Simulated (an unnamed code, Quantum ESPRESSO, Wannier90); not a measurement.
# straight Os chain, spacing 2.28 Å: Wannier functions and conductance, part 3 of 6

Aim: a Wannier model and the conductance steps that follow from it, for this wire: straight Os chain, spacing 2.28 Å.

Quantum ESPRESSO 7.5 and Wannier90 3.1.0; plane-wave DFT, PBE, PseudoDojo norm-conserving pseudopotentials; cross-check by the unnamed code with PAW datasets.

So far. Step 2 (Self-consistent run): The run needed 9 iterations to bring the estimated error under 1e-07 Ry. Step 6 (Wannier functions and transport, with dis_win_max − E_F …): The outer window must hold at least num_wann states at every k: widen it, with enough bands computed to fill it.

## 7. Neighbour list from wannier90 -pp

Level of this step: maximally localised Wannier functions and ballistic conductance; plane-wave DFT, PBE, PseudoDojo norm-conserving pseudopotentials (Wannier90).

The cure tried: a wider outer window, at both ends where needed.

The .win file sets projections and windows: states in the frozen window are kept exactly, the outer window gives room to disentangle.

File wan.win:

```
num_wann = 9
num_bands = 37
num_iter = 200
num_print_cycles = 20
conv_tol = 1e-8
conv_window = 5
guiding_centres = true
dis_num_iter = 1500
dis_conv_tol = 1e-8
dis_win_min = -13.3687
dis_win_max = 17.6313
dis_froz_max = -0.8687
search_shells = 120
fermi_energy = -2.3687

transport = true
transport_mode = bulk
one_dim_axis = z
dist_cutoff = 18.14
dist_cutoff_mode = one_dim
tran_win_min = -4.0
tran_win_max = 2.0
tran_energy_step = 0.02

bands_plot = true
bands_num_points = 96
begin kpoint_path
G 0.0 0.0 0.0 Z 0.0 0.0 0.5
end kpoint_path

begin projections
Os:s;p;d
end projections

begin unit_cell_cart
ang
  8.0000000000 0.0000000000 0.0000000000
  0.0000000000 8.0000000000 0.0000000000
  0.0000000000 0.0000000000 2.2800000000
end unit_cell_cart

begin atoms_frac
  Os 0.0000000000 0.0000000000 0.0000000000
end atoms_frac

mp_grid = 1 1 16
begin kpoints
  0.0 0.0 0.0000000000
  0.0 0.0 0.0625000000
  0.0 0.0 0.1250000000
  0.0 0.0 0.1875000000
  0.0 0.0 0.2500000000
  0.0 0.0 0.3125000000
  0.0 0.0 0.3750000000
  0.0 0.0 0.4375000000
  0.0 0.0 0.5000000000
  0.0 0.0 0.5625000000
  0.0 0.0 0.6250000000
  0.0 0.0 0.6875000000
  0.0 0.0 0.7500000000
  0.0 0.0 0.8125000000
  0.0 0.0 0.8750000000
  0.0 0.0 0.9375000000
end kpoints
```

Launch:

```
$ OMP_NUM_THREADS=1 wannier90.x -pp wan > wan.pp.log
```

The program printed:

```text
[banner, memory and clock lines left out]
+---------------------------------------------------+
             |                                                   |
             |                   WANNIER90                       |
             |                                                   |
             +---------------------------------------------------+
             |                                                   |
             |        Welcome to the Maximally-Localized         |
             |        Generalized Wannier Functions code         |
             |                             |
             |                                                   |
             |                                                   |
             |  Wannier90 Developer Group:                       |
             |    Giovanni Pizzi    (EPFL)                       |
             |    Valerio Vitale    (Cambridge)                  |
             |    David Vanderbilt  (Rutgers University)         |
             |    Nicola Marzari    (EPFL)                       |
             |    Ivo Souza         (Universidad del Pais Vasco) |
             |    Arash A. Mostofi  (Imperial College London)    |
             |    Jonathan R. Yates (University of Oxford)       |
             |                                                   |
             |  For the full list of Wannier90 3.x authors,      |
             |  please check the code documentation and the      |
             |  README on the GitHub page of the code            |
             |                                                   |
             |                                                   |
             |                                                   |
             |  [ref] "Wannier90 as a community code:            |
             |        new features and applications",            |
             |        165902 (2020).                             |
             |            |
             |                                                   |
             |  in any publications arising from the use of      |
             |                                                   |
             |  [ref] "Maximally Localized Generalised Wannier   |
             |         Functions for Composite Energy Bands"     |
             |         N. Marzari and D. Vanderbilt              |
             |         Phys. Rev. B 56 12847 (1997)              |
             |                                                   |
             |  [ref] "Maximally Localized Wannier Functions     |
             |         for Entangled Energy Bands"               |
             |         I. Souza, N. Marzari and D. Vanderbilt    |
             |         Phys. Rev. B 65 035109 (2001)             |
             |                                                   |
             |                                                   |
             | Copyright (c) 1996-2020                           |
             |        The Wannier90 Developer Group and          |
             |        individual contributors                    |
             |                                                   |
             |      Release: 3.1.0        5th March    2020      |
             |                                                   |
             | This program is free software; you can            |
             | redistribute it and/or modify it under the terms  |
             | of the GNU General Public License as published by |
             | the Free Software Foundation; either version 2 of |
             | the License, or (at your option) any later version|
             |                                                   |
             | This program is distributed in the hope that it   |
             | will be useful, but WITHOUT ANY WARRANTY; without |
             | even the implied warranty of MERCHANTABILITY or   |
             | FITNESS FOR A PARTICULAR PURPOSE. See the GNU     |
             | General Public License for more details.          |
             |                                                   |
             | You should have received a copy of the GNU General|
             | Public License along with this program; if not,   |
             | write to the Free Software Foundation, Inc.,      |
             | 675 Mass Ave, Cambridge, MA 02139, USA.           |
             |                                                   |
             +---------------------------------------------------+
             +---------------------------------------------------+

 ******************************************************************************
 * -> Using CODATA 2006 constant values                                       *
 *    (                      *
 * -> Using Bohr value from CODATA                                            *
 ******************************************************************************

 Running in serial (with parallel executable)

                                    ------
                                    SYSTEM
                                    ------

                              Lattice Vectors (Ang)
                    a_1     8.000000   0.000000   0.000000
                    a_2     0.000000   8.000000   0.000000
                    a_3     0.000000   0.000000   2.280000

                   Unit Cell Volume:     145.92000  (Ang^3)

                        Reciprocal-Space Vectors (Ang^-1)
                    b_1     0.785398   0.000000   0.000000
                    b_2     0.000000   0.785398   0.000000
                    b_3     0.000000   0.000000   2.755783

 *----------------------------------------------------------------------------*
 |   Site       Fractional Coordinate          Cartesian Coordinate (Ang)     |
 +----------------------------------------------------------------------------+
 | Os   1   0.00000   0.00000   0.00000   |    0.00000   0.00000   0.00000    |
 *----------------------------------------------------------------------------*
                                ------------
                                K-POINT GRID
                                ------------

             Grid size =  1 x  1 x 16      Total points =   16

 *---------------------------------- MAIN ------------------------------------*
 |  Number of Wannier Functions               :                 9             |
 |  Number of Objective Wannier Functions     :                 9             |
 |  Number of input Bloch states              :                37             |
 |  Output verbosity (1=low, 5=high)          :                 1             |
[...]
|  Write on-site energies <0n|H|0n> to file  :                 F             |
 |  Use guiding centre to control phases      :                 T             |
 |  Use phases for initial projections        :                 F             |
 |  Iterations before starting guiding centres:                 0             |
 |  Iterations between using guiding centres  :                 1             |
 *----------------------------------------------------------------------------*
 *------------------------------- DISENTANGLE --------------------------------*
 |  Using band disentanglement                :                 T             |
 |  Total number of iterations                :              1500             |
 |  Mixing ratio                              :             0.500             |
 |  Convergence tolerence                     :         1.000E-08             |
 |  Convergence window                        :                 3             |
 *----------------------------------------------------------------------------*
 *-------------------------------- PLOTTING ----------------------------------*
 |  Plotting interpolated bandstructure       :                 T             |
 |   Number of K-path sections                :                 1             |
 |   Divisions along first K-path section     :                96             |
 |   Output format                            :           gnuplot             |
 |   Output mode                              :               s-k             |
 *----------------------------------------------------------------------------*
 |   K-space path sections:                                                   |
 |    From: G       0.000  0.000  0.000     To: Z       0.000  0.000  0.500   |
 *----------------------------------------------------------------------------*
 *------------------------------- TRANSPORT ----------------------------------*
 |  Transport mode                            :              bulk             |
 |   Hamiltonian from external files          :                 F             |
 |   System extended in                       :                 z             |
 |   Centre of the unit cell to which WF are translated (fract. coords):      |
 |                                       0.000000,    0.000000,    0.000000   |
 |  Fermi energy (eV)                         :            -2.369             |
 *----------------------------------------------------------------------------*

 *---------------------------------- K-MESH ----------------------------------*
 +----------------------------------------------------------------------------+
 |                    Distance to Nearest-Neighbour Shells                    |
 |                    ------------------------------------                    |
 |          Shell             Distance (Ang^-1)          Multiplicity         |
 |          -----             -----------------          ------------         |
 |             1                   0.172236                      2            |
 |             2                   0.344473                      2            |
 |             3                   0.516709                      2            |
 |             4                   0.688946                      2            |
 |             5                   0.785398                      4            |
 |             6                   0.804062                      8            |
 |             7                   0.857620                      8            |
 |             8                   0.861182                      2            |
 |             9                   0.940127                      8            |
 |            10                   1.033419                      2            |
 |            11                   1.044747                      8            |
 |            12                   1.110721                      4            |
 |            13                   1.123996                      8            |
 |            14                   1.162911                      8            |
 |            15                   1.165541                      8            |
 |            16                   1.205655                      2            |
[...]
|           113                   2.914395                     16            |
 |           114                   2.918594                      8            |
 |           115                   2.919643                      8            |
 |           116                   2.927695                     16            |
 |           117                   2.928019                      2            |
 |           118                   2.959846                     16            |
 |           119                   2.971202                      8            |
 |           120                   2.983064                     16            |
 +----------------------------------------------------------------------------+
 | The b-vectors are chosen automatically                                     |
 | The following shells are used:   1,  5                                     |
 +----------------------------------------------------------------------------+
 |                        Shell   # Nearest-Neighbours                        |
 |                        -----   --------------------                        |
 |                          1               2                                 |
 |                          5               4                                 |
 +----------------------------------------------------------------------------+
 | Completeness relation is fully satisfied [Eq. (B1), PRB 56, 12847 (1997)]  |
 +----------------------------------------------------------------------------+
 |                  b_k Vectors (Ang^-1) and Weights (Ang^2)                  |
 |                  ----------------------------------------                  |
 |            No.         b_k(x)      b_k(y)      b_k(z)        w_b           |
 |            ---        --------------------------------     --------        |
 |             1         0.000000    0.000000    0.172236    16.854657        |
 |             2         0.000000    0.000000   -0.172236    16.854657        |
 |             3         0.785398    0.000000    0.000000     0.810569        |
 |             4         0.000000    0.785398    0.000000     0.810569        |
 |             5         0.000000   -0.785398    0.000000     0.810569        |
 |             6        -0.785398    0.000000    0.000000     0.810569        |
 +----------------------------------------------------------------------------+
 |                           b_k Directions (Ang^-1)                          |
 |                           -----------------------                          |
 |            No.           x           y           z                         |
 |            ---        --------------------------------                     |
 |             1         0.000000    0.000000    0.172236                     |
 |             2         0.785398    0.000000    0.000000                     |
 |             3         0.000000    0.785398    0.000000                     |
 +----------------------------------------------------------------------------+

 *============================================================================*

 Starting a new Wannier90 calculation ...

 Exiting... wan.nnkp written.
```

Hardware: 1 MPI rank of Intel Xeon Platinum 8488C (Sapphire Rapids), shared host.

## 8. Overlaps and projections

pw2wannier90.x computes the overlaps between neighbouring k-points and the projections.

File wan.p2w.in:

```
&inputpp
  prefix = 'nscf'
  outdir = './out'
  seedname = 'wan'
  write_mmn = .true.
  write_amn = .true.
  write_unk = .false.
/
```

Launch:

```
$ OMP_NUM_THREADS=1 mpirun -n 4 pw2wannier90.x -in wan.p2w.in > wan.p2w.out
```

The program printed:

```text
[banner, memory and clock lines left out]
Program PW2WANNIER v.7.5 starts
[citation notice left out]

[...]
Reading nscf_save data

     ./out/nscf.save/

     IMPORTANT: XC functional enforced from input :
     Exchange-correlation= PBE
                           (   1   4   3   4   0   0   0)
     Any further DFT definition will be discarded
     Please, verify this is what you really want

     Reading collected, re-writing distributed wavefunctions

      Spin CASE ( default = unpolarized )

  Wannier mode is: standalone

  -----------------
  *** Reading nnkp
  -----------------

  Checking info from wannier.nnkp file

  - Real lattice is ok
  - Reciprocal lattice is ok
  - K-points are ok
  - Number of wannier functions is ok (  9)
  - All guiding functions are given

  Projections:
    0.000000    0.000000    0.000000  0  1  1    1.000000
    0.000000    0.000000    0.000000  1  1  1    1.000000
    0.000000    0.000000    0.000000  1  2  1    1.000000
    0.000000    0.000000    0.000000  1  3  1    1.000000
    0.000000    0.000000    0.000000  2  1  1    1.000000
    0.000000    0.000000    0.000000  2  2  1    1.000000
    0.000000    0.000000    0.000000  2  3  1    1.000000
    0.000000    0.000000    0.000000  2  4  1    1.000000
    0.000000    0.000000    0.000000  2  5  1    1.000000

  Reading data about k-point neighbours

  All neighbours are found

  Opening pp-files

  *** Compute  A projections

  Number of local k points =       16
       1       2       3       4       5       6       7       8       9      10
      11      12      13      14      15      16
  AMN calculated

  ---------------
  *** Compute  M
  ---------------

  Number of local k points =       16
       1       2       3       4       5       6       7       8       9      10
      11      12      13      14      15      16
  MMN calculated

  *** Orbital terms are not computed

  *** SHC terms are not computed

  ----------------
  *** Write bands
  ----------------

  *** Plot info is not printed

  *** Parity info is not printed

  ------------
  *** Stop pp
  ------------

     Internal routines:
```

The job ended (4 MPI ranks).

(Part 3 of 6 ends here.)

[Logs are printed without paths, hosts, clocks, repeated set-up lines and the standing remarks that a program may print on its own settings, such as how far it seeks lower states.]

[Hosts, paths, dates, database ids (printed as entryN), source tags and the programs' standing remarks are cut or masked in the printed files.]

[Maps of the electrostatic potential energy from the unnamed code leave out the sawtooth potential of an applied field or a dipole correction, so their vacuum need not be flat; planar profiles and work functions include it.]
